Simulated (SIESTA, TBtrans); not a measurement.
# Transport through 13 atomic layers of ZnS(001), S-terminated, between Pt(100) leads (relaxed at zero bias, lead layers held)

Which level of theory is enough for the transmission of 13 atomic layers of ZnS(001), S-terminated, between Pt(100) leads (relaxed at zero bias, lead layers held)? The current runs along the third cell vector; the first and last atoms are layers of the leads.

Method: PBE, numerical atomic orbitals (DZP), PseudoDojo norm-conserving files converted to PSML; other levels are named step by step, in the first sound run; inputs show where later runs differ, in SIESTA 5.4.2 and TBtrans 5.4.2.

## 1. The structure

The cell holds 39 atoms: 26 Pt, 7 S and 6 Zn. Its edges and angles: a = 3.970 Å, b = 3.970 Å, c = 42.733 Å, α = 90.0°, β = 90.0°, γ = 90.0°. Regions: left electrode layer, 8 atoms (8 Pt); scattering region, 23 atoms (10 Pt, 7 S and 6 Zn); right electrode layer, 8 atoms (8 Pt). The structure's axis is c.

## 2. Relaxation with the leads held

Contact distances set the coupling to the leads, so they are relaxed before any transport step; the lead layers are held so that they stay copies of the electrode cell.

RELAX.fdf

```
SystemLabel RELAX
NumberOfAtoms 39
NumberOfSpecies 3
%block ChemicalSpeciesLabel
  1 78 Pt
  2 16 S
  3 30 Zn
%endblock ChemicalSpeciesLabel
LatticeConstant 1.0 Ang
%block LatticeVectors
  3.970000 0.000000 0.000000
  0.000000 3.970000 0.000000
  0.000000 0.000000 42.732621
%endblock LatticeVectors
AtomicCoordinatesFormat Ang
%block AtomicCoordinatesAndAtomicSpecies
  0.000000 0.000000 0.992500 1
  1.985000 1.985000 0.992500 1
  1.985000 0.000000 2.977500 1
  0.000000 1.985000 2.977500 1
  0.000000 0.000000 4.962500 1
  1.985000 1.985000 4.962500 1
  1.985000 0.000000 6.947500 1
  0.000000 1.985000 6.947500 1
  0.000000 0.000000 8.932500 1
  1.985000 1.985000 8.932500 1
  1.985000 0.000000 10.917500 1
  0.000000 1.985000 10.917500 1
  0.000000 0.000000 12.420788 2
  1.985000 0.000000 13.746292 3
  1.985000 1.985000 15.071796 2
  0.000000 1.985000 16.397299 3
  0.000000 0.000000 17.722803 2
  1.985000 0.000000 19.048307 3
  1.985000 1.985000 20.373810 2
  0.000000 1.985000 21.699314 3
  0.000000 0.000000 23.024818 2
  1.985000 0.000000 24.350322 3
  1.985000 1.985000 25.675825 2
  0.000000 1.985000 27.001329 3
  0.000000 0.000000 28.326833 2
  1.985000 0.000000 29.830121 1
  0.000000 1.985000 29.830121 1
  0.000000 0.000000 31.815121 1
  1.985000 1.985000 31.815121 1
  1.985000 0.000000 33.800121 1
  0.000000 1.985000 33.800121 1
  0.000000 0.000000 35.785121 1
  1.985000 1.985000 35.785121 1
  1.985000 0.000000 37.770121 1
  0.000000 1.985000 37.770121 1
  0.000000 0.000000 39.755121 1
  1.985000 1.985000 39.755121 1
  1.985000 0.000000 41.740121 1
  0.000000 1.985000 41.740121 1
%endblock AtomicCoordinatesAndAtomicSpecies
XC.Functional GGA
XC.Authors PBE
PAO.BasisSize DZP
PAO.EnergyShift 0.01 Ry
PAO.SplitNorm 0.15
Mesh.Cutoff 200 Ry
ElectronicTemperature 1200 K
Spin non-polarized
MaxSCFIterations 100
SCF.MustConverge false
SCF.DM.Tolerance 0.001
SCF.H.Tolerance 0.01 eV
SCF.Mixer.Method Pulay
SCF.Mixer.Weight 0.1
SCF.Mixer.History 8
WriteMullikenPop 1
%block kgrid.MonkhorstPack
  4 0 0 0.0
  0 4 0 0.0
  0 0 1 0.0
%endblock kgrid.MonkhorstPack
Diag.ParallelOverK true
MD.TypeOfRun Broyden
MD.Steps 14
MD.MaxForceTol 0.1 eV/Ang
MD.MaxDispl 0.15 Ang
Geometry.Must.Converge false
WriteForces true
WriteMDXmol true
%block Geometry.Constraints
  atom [1 -- 8]
  atom [32 -- 39]
%endblock Geometry.Constraints
```

On the command line:

```console
> OMP_NUM_THREADS=1 mpirun -n 4 siesta RELAX.fdf > relax.out
```

The log of the run:

```text
[set-up: chosen lines alone; mixer, timer, moment and ruler lines and repeats of a warning are left out throughout]
                           *  WELCOME TO SIESTA  *
reinit: Reading from file RELAX.fdf
reinit: System Label: RELAX
Semicore shell(s) with  8 electrons included in the valence for Pt
Semicore shell(s) with  8 electrons included in the valence for Zn
%block PAO.Basis                 # Define Basis set
# WARNING: This information might be incomplete!
Pt                    5                    # Species label, number of l-shells
 n=5   0   1                         # n, l, Nzeta
   2.496
   1.000
 n=6   0   2                         # n, l, Nzeta
   6.393      4.658
   1.000      1.000
 n=5   1   1                         # n, l, Nzeta
   2.949
   1.000
 n=6   1   1                         # n, l, Nzeta
   6.393
   1.000
 n=5   2   2                         # n, l, Nzeta
   4.859      3.270
   1.000      1.000
S                     2                    # Species label, number of l-shells
 n=3   0   2                         # n, l, Nzeta
   4.449      3.085
   1.000      1.000
 n=3   1   2 P   1                   # n, l, Nzeta, Polarization, NzetaPol
   5.501      3.851
   1.000      1.000
Zn                    5                    # Species label, number of l-shells
 n=3   0   1                         # n, l, Nzeta
   2.063
   1.000
 n=4   0   2                         # n, l, Nzeta
   5.524      3.917
   1.000      1.000
 n=3   1   1                         # n, l, Nzeta
   2.281
   1.000
 n=4   1   1                         # n, l, Nzeta
   5.524
   1.000
 n=3   2   2                         # n, l, Nzeta
   3.525      2.132
   1.000      1.000
%endblock PAO.Basis
siesta: System type = bulk
initatomlists: Number of atoms, orbitals, and projectors:     39   699  1066
redata: Spin configuration                          = none
redata: Mesh Cutoff                                 =   200.0000 Ry
redata: Max. number of SCF Iter                     =      100
Total number of electrons:   630.000000
siesta: k-grid: Number of k-points = 11
  [ 1 -- 8 ]
  [ 32 -- 39 ]
                        Begin Broyden opt. move =      0
Attempting to read DM from file... Failed...
InitMesh: MESH = 36 x 36 x 384 = 497664
InitMesh: Mesh cutoff (required, used) =   200.000   223.175 Ry
[...]
iscf     Eharris(eV)        E_KS(eV)     FreeEng(eV)     dDmax    Ef(eV) dHmax(eV)
   scf:    1  -127992.051729  -128380.127201  -128381.631540  1.107673  0.378475 42.422464
   scf:    2  -102476.859876  -120035.248587  -120036.563465  0.895978 -0.433309680.289043
   scf:    3  -130046.551648  -128403.910975  -128405.325024  0.628238 -0.261905 72.746125
   scf:    4  -127077.662143  -128163.262029  -128164.552585  0.298418 -0.497836154.669880
   scf:    5  -125590.488073  -127528.020527  -127529.241589  0.427459 -0.649015247.035288
   scf:    6  -127917.480258  -128369.555839  -128370.848339  0.390330 -0.782866 97.328787
   scf:    7  -128544.381054  -128573.779769  -128575.290750  0.358496 -1.442899 14.785873
   scf:    8  -128573.641967  -128577.204120  -128578.688796  0.102898 -1.727711 16.856954
   scf:    9  -128578.171871  -128579.819524  -128581.311308  0.033553 -1.770128 14.601790
   scf:   10  -128585.205325  -128583.822794  -128585.346424  0.064573 -1.933334  8.980489
   scf:   11  -128522.597228  -128565.775667  -128567.298816  0.092235 -1.874156 27.770294
   scf:   12  -128556.250785  -128574.035288  -128575.561157  0.075119 -1.967855 23.119248
[... 120 or more further cycles, with the geometry moves between them ...]
   scf:   11  -128587.097297  -128587.078590  -128588.635522  0.010883 -1.945891  1.963921
   scf:   12  -128587.136736  -128587.144987  -128588.702028  0.004106 -1.944072  0.376294
   scf:   13  -128587.146671  -128587.147018  -128588.704233  0.000770 -1.942793  0.105453
   scf:   14  -128587.131104  -128587.142908  -128588.699454  0.001947 -1.944627  0.506633
   scf:   15  -128587.143749  -128587.146999  -128588.704001  0.001407 -1.942394  0.175060
   scf:   16  -128587.147091  -128587.147603  -128588.704624  0.000293 -1.942067  0.073185
   scf:   17  -128587.147422  -128587.147662  -128588.704665  0.000226 -1.941664  0.067485
   scf:   18  -128587.147924  -128587.147843  -128588.704743  0.000200 -1.941163  0.046597
   scf:   19  -128587.147552  -128587.147732  -128588.704680  0.000113 -1.941057  0.072017
   scf:   20  -128587.147697  -128587.147719  -128588.704642  0.000134 -1.941510  0.071100
   scf:   21  -128587.147824  -128587.147782  -128588.704745  0.000300 -1.940730  0.054155
   scf:   22  -128587.147760  -128587.147814  -128588.704829  0.000404 -1.939748  0.005322
SCF Convergence by DM+H criterion
max |DM_out - DM_in|         :     0.0004042601
max |H_out - H_in|      (eV) :     0.0053221687
SCF cycle converged after 22 iterations
[...]
siesta: E_KS(eV) =          -128587.1478
[...]
Max    0.092995    constrained
[...]
outcoor: Relaxed atomic coordinates (Ang):
[...]
siesta: Final energy (eV):
siesta:  Band Struct. =  -20739.559291
siesta:       Kinetic =   42225.737439
siesta:       Hartree =  180611.104390
siesta:         Edftu =       0.000000
siesta:       Eso     =       0.000000
siesta:    Ext. field =       0.000000
siesta:         Exch. =  -19818.395615
siesta:         Corr. =   -1266.010133
siesta:     Bulk bias =       0.000000
siesta:   Exch.-corr. =  -21084.405748
siesta:  Ion-electron = -407418.145215
siesta:       Ion-ion =   77078.561320
siesta:       Ekinion =       0.000000
siesta: D3 dispersion =       0.000000
siesta:         Total = -128587.147814
siesta:         Fermi =      -1.939748
[...]
WARNING: BASIS_ENTHALPY and BASIS_HARRIS_ENTHALPY files are deprecated. They will be removed in future releases.
[...]
Job completed
Job completed
```

Elapsed: 9.5 min, on 4 MPI ranks of Arm Neoverse V2, shared host; peak memory 1.2 GiB.

The steps of the relaxation:

```tsv
step	energy less that of the first step (eV)
1	0.0000
2	-0.0579
3	-0.1575
4	-0.1834
5	-0.1880
```

The atoms that moved most (Å):

```tsv
atom	dx	dy	dz	length
Pt12	0.000	0.000	0.111	0.111
Pt26	0.000	0.000	-0.109	0.109
Pt11	0.000	0.000	-0.079	0.079
Pt27	0.000	0.000	0.077	0.077
Pt29	0.000	0.000	0.069	0.069
Pt10	0.000	0.000	-0.064	0.064
S13	0.000	0.000	0.037	0.037
S25	0.000	0.000	-0.037	0.037
```

The relaxed structure:

```xyz
39
Lattice="3.9700 0.0000 0.0000 0.0000 3.9700 0.0000 0.0000 0.0000 42.7326" Properties=species:S:1:pos:R:3 pbc="T T T"
Pt    0.0000    0.0000    0.9925
Pt    1.9850    1.9850    0.9925
Pt    1.9850    0.0000    2.9775
Pt    0.0000    1.9850    2.9775
Pt    0.0000    0.0000    4.9625
Pt    1.9850    1.9850    4.9625
Pt    1.9850    0.0000    6.9475
Pt    0.0000    1.9850    6.9475
Pt    0.0000    0.0000    8.9539
Pt    1.9850    1.9850    8.8685
Pt    1.9850    0.0000   10.8390
Pt    0.0000    1.9850   11.0285
S     0.0000    0.0000   12.4576
Zn    1.9850    0.0000   13.7797
S     1.9850    1.9850   15.0886
Zn    0.0000    1.9850   16.4062
S     0.0000    0.0000   17.7256
Zn    1.9850    0.0000   19.0498
S     1.9850    1.9850   20.3745
Zn    0.0000    1.9850   21.7006
S     0.0000    0.0000   23.0231
Zn    1.9850    0.0000   24.3423
S     1.9850    1.9850   25.6592
Zn    0.0000    1.9850   26.9686
S     0.0000    0.0000   28.2902
Pt    1.9850    0.0000   29.7207
Pt    0.0000    1.9850   29.9071
Pt    0.0000    0.0000   31.7982
Pt    1.9850    1.9850   31.8842
Pt    1.9850    0.0000   33.8187
Pt    0.0000    1.9850   33.8056
Pt    0.0000    0.0000   35.7851
Pt    1.9850    1.9850   35.7851
Pt    1.9850    0.0000   37.7701
Pt    0.0000    1.9850   37.7701
Pt    0.0000    0.0000   39.7551
Pt    1.9850    1.9850   39.7551
Pt    1.9850    0.0000   41.7401
Pt    0.0000    1.9850   41.7401
```

This step gave:

* free energy: -128588.7048 eV
* Fermi energy: -1.940 eV
* orbitals: 699
* largest force component on a free atom: 0.09299 eV/Å
* geometry steps: 6

The path lists 5 of the run's 6 geometries; the energy of the last one is missing from the table. From the first geometry to the last the energy changes by -0.197 eV.

## 3. Bulk run of the lead

This step: PBE, numerical atomic orbitals (DZP), PseudoDojo norm-conserving files converted to PSML; periodic bulk run (SIESTA 5.4.2).

System of this step: principal layer of the lead. The cell holds 8 atoms: 8 Pt. Cell: a = 3.970 Å, b = 3.970 Å, c = 7.940 Å, α = 90.0°, β = 90.0°, γ = 90.0°. The structure's axis is c.

First the electrode alone: a periodic run of one principal layer, saved for the self-energies. Its Fermi level is the reference for all that follows.

ELEC.fdf

```
SystemLabel ELEC
NumberOfAtoms 8
NumberOfSpecies 3
%block ChemicalSpeciesLabel
  1 78 Pt
  2 16 S
  3 30 Zn
%endblock ChemicalSpeciesLabel
LatticeConstant 1.0 Ang
%block LatticeVectors
  3.970000 0.000000 0.000000
  0.000000 3.970000 0.000000
  0.000000 0.000000 7.940000
%endblock LatticeVectors
AtomicCoordinatesFormat Ang
%block AtomicCoordinatesAndAtomicSpecies
  0.000000 0.000000 0.992500 1
  1.985000 1.985000 0.992500 1
  1.985000 0.000000 2.977500 1
  0.000000 1.985000 2.977500 1
  0.000000 0.000000 4.962500 1
  1.985000 1.985000 4.962500 1
  1.985000 0.000000 6.947500 1
  0.000000 1.985000 6.947500 1
%endblock AtomicCoordinatesAndAtomicSpecies
XC.Functional GGA
XC.Authors PBE
PAO.BasisSize DZP
PAO.EnergyShift 0.01 Ry
PAO.SplitNorm 0.15
Mesh.Cutoff 300 Ry
ElectronicTemperature 300 K
Spin non-polarized
MaxSCFIterations 200
SCF.MustConverge true
SCF.DM.Tolerance 0.0001
SCF.H.Tolerance 0.001 eV
SCF.Mixer.Method Pulay
SCF.Mixer.Weight 0.05
SCF.Mixer.History 10
WriteMullikenPop 1
%block kgrid.MonkhorstPack
  8 0 0 0.0
  0 8 0 0.0
  0 0 12 0.0
%endblock kgrid.MonkhorstPack
Diag.ParallelOverK true
TS.HS.Save true
TS.DE.Save true
```

On the command line:

```console
> OMP_NUM_THREADS=1 mpirun -n 4 siesta ELEC.fdf > periodic.lead.out
```

The log of the run:

```text
[set-up: chosen lines alone; mixer, timer, moment and ruler lines and repeats of a warning are left out throughout]
                           *  WELCOME TO SIESTA  *
reinit: Reading from file ELEC.fdf
reinit: System Label: ELEC
Semicore shell(s) with  8 electrons included in the valence for Pt
Semicore shell(s) with  8 electrons included in the valence for Zn
%block PAO.Basis                 # Define Basis set
# WARNING: This information might be incomplete!
Pt                    5                    # Species label, number of l-shells
 n=5   0   1                         # n, l, Nzeta
   2.496
   1.000
 n=6   0   2                         # n, l, Nzeta
   6.393      4.658
   1.000      1.000
 n=5   1   1                         # n, l, Nzeta
   2.949
   1.000
 n=6   1   1                         # n, l, Nzeta
   6.393
   1.000
 n=5   2   2                         # n, l, Nzeta
   4.859      3.270
   1.000      1.000
S                     2                    # Species label, number of l-shells
 n=3   0   2                         # n, l, Nzeta
   4.449      3.085
   1.000      1.000
 n=3   1   2 P   1                   # n, l, Nzeta, Polarization, NzetaPol
   5.501      3.851
   1.000      1.000
Zn                    5                    # Species label, number of l-shells
 n=3   0   1                         # n, l, Nzeta
   2.063
   1.000
 n=4   0   2                         # n, l, Nzeta
   5.524      3.917
   1.000      1.000
 n=3   1   1                         # n, l, Nzeta
   2.281
   1.000
 n=4   1   1                         # n, l, Nzeta
   5.524
   1.000
 n=3   2   2                         # n, l, Nzeta
   3.525      2.132
   1.000      1.000
%endblock PAO.Basis
siesta: System type = bulk
initatomlists: Number of atoms, orbitals, and projectors:      8   152   256
redata: Spin configuration                          = none
redata: Mesh Cutoff                                 =   300.0000 Ry
redata: Max. number of SCF Iter                     =      200
Total number of electrons:   144.000000
siesta: k-grid: Number of k-points = 424
Attempting to read DM from file... Failed...
InitMesh: MESH = 48 x 48 x 90 = 207360
InitMesh: Mesh cutoff (required, used) =   300.000   355.096 Ry
[...]
iscf     Eharris(eV)        E_KS(eV)     FreeEng(eV)     dDmax    Ef(eV) dHmax(eV)
   scf:    1   -28371.127373   -28402.120645   -28402.149347  1.024533  0.466691  9.488851
   scf:    2   -28409.007988   -28405.614736   -28405.644278  0.077536  0.211273  8.510720
   scf:    3   -28426.274392   -28419.865586   -28419.902505  0.588561 -2.044163  0.101860
   scf:    4   -28419.871325   -28419.872344   -28419.909075  0.014690 -1.982768  0.155258
   scf:    5   -28419.874592   -28419.873744   -28419.911260  0.011533 -2.054573  0.011317
   scf:    6   -28419.873745   -28419.873745   -28419.911264  0.000118 -2.055221  0.009503
   scf:    7   -28419.873738   -28419.873744   -28419.911273  0.000676 -2.060501  0.000355
mix: Pulay -- inversion failed, > SVD [rank/size] 3 / 6
   scf:    8   -28419.873744   -28419.873744   -28419.911273  0.000019 -2.060435  0.000077
SCF Convergence by DM+H criterion
max |DM_out - DM_in|         :     0.0000192685
max |H_out - H_in|      (eV) :     0.0000774602
SCF cycle converged after 8 iterations
[...]
siesta: E_KS(eV) =           -28419.8737
[...]
Max    0.005025    constrained
[...]
siesta: Final energy (eV):
siesta:  Band Struct. =   -4672.665857
siesta:       Kinetic =    8100.713363
siesta:       Hartree =    4254.473955
siesta:         Edftu =       0.000000
siesta:       Eso     =       0.000000
siesta:    Ext. field =       0.000000
siesta:         Exch. =   -4855.865259
siesta:         Corr. =    -313.940213
siesta:     Bulk bias =       0.000000
siesta:   Exch.-corr. =   -5169.805471
siesta:  Ion-electron =  -17576.542011
siesta:       Ion-ion =  -18028.713579
siesta:       Ekinion =       0.000000
siesta: D3 dispersion =       0.000000
siesta:         Total =  -28419.873744
siesta:         Fermi =      -2.060435
[...]
WARNING: BASIS_ENTHALPY and BASIS_HARRIS_ENTHALPY files are deprecated. They will be removed in future releases.
[...]
Mulliken Atomic Populations:
Atom #   charge [q] valence [e]  Species
     1     0.000000   18.000000  Pt
     2    -0.000000   18.000000  Pt
     3     0.000000   18.000000  Pt
     4    -0.000000   18.000000  Pt
     5     0.000000   18.000000  Pt
     6    -0.000000   18.000000  Pt
     7     0.000000   18.000000  Pt
     8    -0.000000   18.000000  Pt
--------------------
 Total     0.000000
[...]
Job completed
Job completed
```

It took 21 s on 4 MPI ranks; peak memory 0.84 GiB.

Numbers from this step:

```yaml
free_energy: -28419.9113 eV
fermi_energy: -2.060 eV
orbitals: 152
largest_coupling_past_the_next_principal_layer: 0 eV
```

SIESTA lists orbital radii in bohr. The longest on the lead's atoms, 6.39 bohr, is 3.38 Å, so two such orbitals overlap up to 6.77 Å; the nearest atoms of layers two apart are 10.12 Å apart. The projectors of the pseudopotentials let the Hamiltonian reach a little farther than the overlap.

A principal layer may touch only the next one. The stored Hamiltonian has no element past the next layer.

(Continued in part 2 of 3.)

[Logs are printed without paths, hosts, clocks, repeated set-up lines and the standing remarks that a program may print on its own settings, such as how far it seeks lower states.]

[Hosts, paths, dates, database ids (printed as entryN), source tags and the programs' standing remarks are cut or masked in the printed files.]

[The hand estimate by Mott's formula is printed only where it lies within 25 % of the full integral.]
